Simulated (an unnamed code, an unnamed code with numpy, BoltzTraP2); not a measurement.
# Ba2TeS (invented, CuAu-ordered zincblende type): electron mobility, acoustic against temperature, fitted and tested on a withheld row

System: Ba2TeS (invented, CuAu-ordered zincblende type), 1 S, 1 Te and 2 Ba in the cell, space group P-4m2. Cell as run: a = 5.251, b = 5.251, c = 7.384 Å, angles 90.0, 90.0, 90.0°, 4 atoms. From the study “What limits the mobility in Ba2TeS (invented, CuAu-ordered zincblende type)”.

Method: DFT PBE, scalar-relativistic, plane waves, PAW (unnamed code). Settings shared by all rows: cutoff 420 eV. The relaxation-time mobilities include in-scattering, computed again from the inputs after a first pass without it. The continuum model cannot tell whether a carrier traps itself on a few atoms, as holes do in many halides and oxides. Two models stand side by side: the polaron model dresses the carrier and counts polar modes alone, while the relaxation-time model keeps the bare mass and adds acoustic and impurity scattering, so their mobilities need not agree. Hellwarth's formula also reads low where kT is well under the phonon energy, by about 3kT/2ħω. These are closed-form models on parabolic, isotropic bands, good for trends.

Models at n = N_ionised = 1e16 cm^-3; no intervalley or optical deformation scattering.

Results; the value marked ? is withheld:

```csv
temperature (K),"electron mobility, acoustic (cm²/Vs)"
100,25900
150,14100
200,9160
300,4990
400,3240
500,?
700,1400
```

Q: Fit the rows given and predict the electron mobility, acoustic at temperature = 500 K.

**Law.** Phonon-limited mobilities often follow a power of the temperature over a limited range, a straight line of ln μ against ln T. Only rows from 200 K up are used. In symbols, ln μ = c0 + c1 ln T, with electron mobility, acoustic in cm²/Vs.

**Fit.** Least squares on 4 rows: the means are 5.88617 for ln T and 8.24132 for ln μ; the sums about the means are Sxx = 0.832076 and Sxy = -1.24768. So c1 = Sxy/Sxx = -1.4995 and c0 = 8.24132 − c1 × 5.88617 = 17.068.

| temperature (K) | ln T | ln μ | computed | fit | computed − fit |
| --- | --- | --- | --- | --- | --- |
| 200 | 5.2983 | 9.1226 | 9160 | 9165.5 | -5.5 |
| 300 | 5.7038 | 8.5152 | 4990 | 4989.8 | 0.2 |
| 400 | 5.9915 | 8.0833 | 3240 | 3241.4 | -1.4 |
| 700 | 6.5511 | 7.2442 | 1400 | 1400.6 | -0.6 |

The exponent is c1 = -1.5, so μ goes as T^-1.5 over this range. This recovers the T^(−3/2) law that the deformation-potential formula has built in.

**Prediction.** At temperature = 500 K, ln T = 6.2146, the fit gives ln μ = 7.7492, so the law predicts 2319.7 cm²/Vs. The computed value is 2320 cm²/Vs, within one unit of its last digit of the prediction. The row lies between fitted rows, so this is an interpolation.

Measured cost of this study's runs, whether or not they are used above (Ba2TeS, 4 atoms), all on 2 threads of Arm Neoverse V2, shared host:

| program | run | level | k-mesh | cutoff | dense mesh | runs | wall time |
| --- | --- | --- | --- | --- | --- | --- | --- |
| unnamed code | SCF | PBE | 4×4×4 | 420 eV | – | 2 | 3.8 to 5.8 s each |
| unnamed code | cell relaxation | PBE | 4×4×4 | 420 eV | – | 1 | 23 s |
| unnamed code | cell relaxation | PBE | 6×6×4 | 420 eV | – | 2 | 30 to 53 s each |
| unnamed code | SCF, dense-mesh levels and bands, from a saved state | PBE | 6×6×4 | 420 eV | 12×12×8 | 1 | 46 s |
| unnamed code | SCF and states at listed k-points, from a saved state | PBE | 6×6×4 | 420 eV | – | 1 | 56 s |
| BoltzTraP2 | BoltzTraP2 interpolation and integration | PBE | – | – | 12×12×8 | 1 | 3.9 s |
| unnamed code | relaxation of atoms and states at listed k-points | PBE | 4×4×4 | 420 eV | – | 6 | 14 to 27 s each |
| unnamed code | DFPT phonons | PBE | 6×6×4 | 420 eV | – | 1 | 3.5 min |
| unnamed code | SCF | PBE, spin-orbit | 6×6×4 | 420 eV | – | 1 | 53 s |
| unnamed code | SCF, dense-mesh levels and bands, from a saved state | PBE, spin-orbit | 6×6×4 | 420 eV | 10×10×8 | 1 | 4.4 min |
| unnamed code | SCF and states at listed k-points, from a saved state | PBE, spin-orbit | 6×6×4 | 420 eV | – | 3 | 71 s to 6.2 min each |
| BoltzTraP2 | BoltzTraP2 interpolation and integration | PBE, spin-orbit | – | – | 10×10×8 | 1 | 3.2 s |

[Launcher and loader lines and one remark on files are left out of these logs.]

[Logs are printed without paths, hosts, clocks, repeated set-up lines and the standing remarks that a program may print on its own settings, such as how far it seeks lower states.]

[Hosts, paths, dates, database ids (printed as entryN), source tags and the programs' standing remarks are cut or masked in the printed files.]
